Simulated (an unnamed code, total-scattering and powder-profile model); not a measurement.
## The PDF of BaRu₂N₂

Space group I4/mmm (no. 139), a = 3.6977 Å, c = 11.3332 Å.

```
site  atom    x  y       z
  2a    Ba    0  0       0
  4d    Ru  1/2  0     1/4
  4e     N    0  0  0.3394
```

A made-up structure: cell and coordinates come from a PBE relaxation of a made-up starting structure.

G(r) = 4πr[ρ(r) − ρ₀] is calculated in real space: each pair gives a Gaussian of variance (Ui + Uj)(1 − δ₂/r² + Qbroad²r²) and weight bi bj/⟨b⟩², damped by exp(−(Qdamp r)²/2) and cut at Qmax. Settings: neutron weights, Uiso Ba 0.0088, Ru 0.0097, N 0.0154 Å², Qmax 30 Å⁻¹, Qdamp 0.006 Å⁻¹, Qbroad 0.01 Å⁻¹, δ₂ 2.5 Å², r up to 10.0 Å.

Q: Where are the maxima of G(r), and which pairs make the first ones?

| maximum (Å) | G (Å⁻²) | heaviest pairs near it |
| --- | --- | --- |
| 2.11 | 4.9 | Ru–N 2.108 Å, 4 per Ru on average |
| 2.61 | -0.2 | Ru–Ru 2.615 Å, 4 per Ru on average |
| 3.30 | 2.6 | Ba–N 3.186 Å, 8 per Ba on average; N–N 3.307 Å, 4 per N on average; Ba–Ru 3.383 Å, 8 per Ba on average |
| 4.25 | 1.2 | Ru–N 4.256 Å, 8 per Ru on average |

Weights bi bj/⟨b⟩² an atom pair: Ba–Ba 0.45, Ba–Ru 0.62, Ba–N 0.83, Ru–Ru 0.86, Ru–N 1.15, N–N 1.53.

Maxima of clear prominence from the shortest distance on, r in Å (G in Å⁻²): 2.11 (4.9), 2.61 (-0.2), 3.30 (2.6), 4.25 (1.2), 5.08 (2.2), 6.22 (7.0), 6.75 (-0.4), 7.28 (-1.7), 8.16 (7.6), 9.45 (2.6).

r in Å, G in Å⁻²: 0.90 -0.7, 1.05 -0.9, 1.20 -1.0, 1.35 -1.1, 1.50 -1.2, 1.65 -1.3, 1.80 -1.4, 1.95 0.5, 2.10 4.9, 2.25 0.8, 2.40 -1.5, 2.55 -0.5, 2.70 -0.8, 2.85 -2.0, 3.00 -1.2, 3.15 1.3, 3.30 2.6, 3.45 1.4, 3.60 0.8, 3.75 0.7, 3.90 -1.2, 4.05 -1.2, 4.20 1.0, 4.35 0.3, 4.50 -2.4, 4.65 -3.5, 4.80 -2.4, 4.95 0.8, 5.10 2.2, 5.25 1.1, 5.40 -0.9, 5.55 -1.9, 5.70 -1.7, 5.85 -1.5, 6.00 1.0, 6.15 6.1, 6.30 5.7, 6.45 0.6, 6.60 -1.1, 6.75 -0.4, 6.90 -1.6, 7.05 -2.9, 7.20 -2.0, 7.35 -1.9, 7.50 -2.3, 7.65 -0.8, 7.80 0.7, 7.95 2.7, 8.10 7.0, 8.25 5.9, 8.40 0.0, 8.55 -3.4, 8.70 -3.7, 8.85 -3.0, 9.00 -1.6, 9.15 0.0, 9.30 1.8, 9.45 2.6, 9.60 2.1, 9.75 -0.2, 9.90 -2.0

Partial contributions at the maxima (each with its share of the baseline):

```
r (Å)  Ba-Ba  Ba-Ru  Ba-N  Ru-Ru  Ru-N   N-N
 2.10    0.0   -0.2  -0.2   -0.2   6.0  -0.4
 2.60    0.0   -0.2  -0.3    1.6  -0.8  -0.5
 3.30    0.0    1.3   1.4   -0.4  -1.0   1.4
 4.25   -0.1   -0.3  -0.4   -0.5   3.4  -0.8
 5.10    0.1    1.5  -0.2   -0.1   0.1   0.8
 6.20    0.2    0.4   1.5    0.6   1.2   2.9
 6.75   -0.1   -0.5  -0.5    0.4   1.5  -1.2
 7.30    0.0    0.9  -0.7   -0.4  -0.8  -0.8
 8.15    0.6    0.8   0.6    1.8   0.3   3.6
 9.45   -0.1    1.0   0.1    0.5   1.1   0.0
```

Measured cost: 36 s on 4 threads of Arm Neoverse V1, shared host (unnamed code, cell relaxation, PBE, BaRu2N2, 5 atoms, k-mesh 10×10×10, cutoff 420 eV).

[Logs are printed without paths, hosts, clocks, repeated set-up lines and the standing remarks that a program may print on its own settings, such as how far it seeks lower states.]

[A formula made up here can match a known compound.]
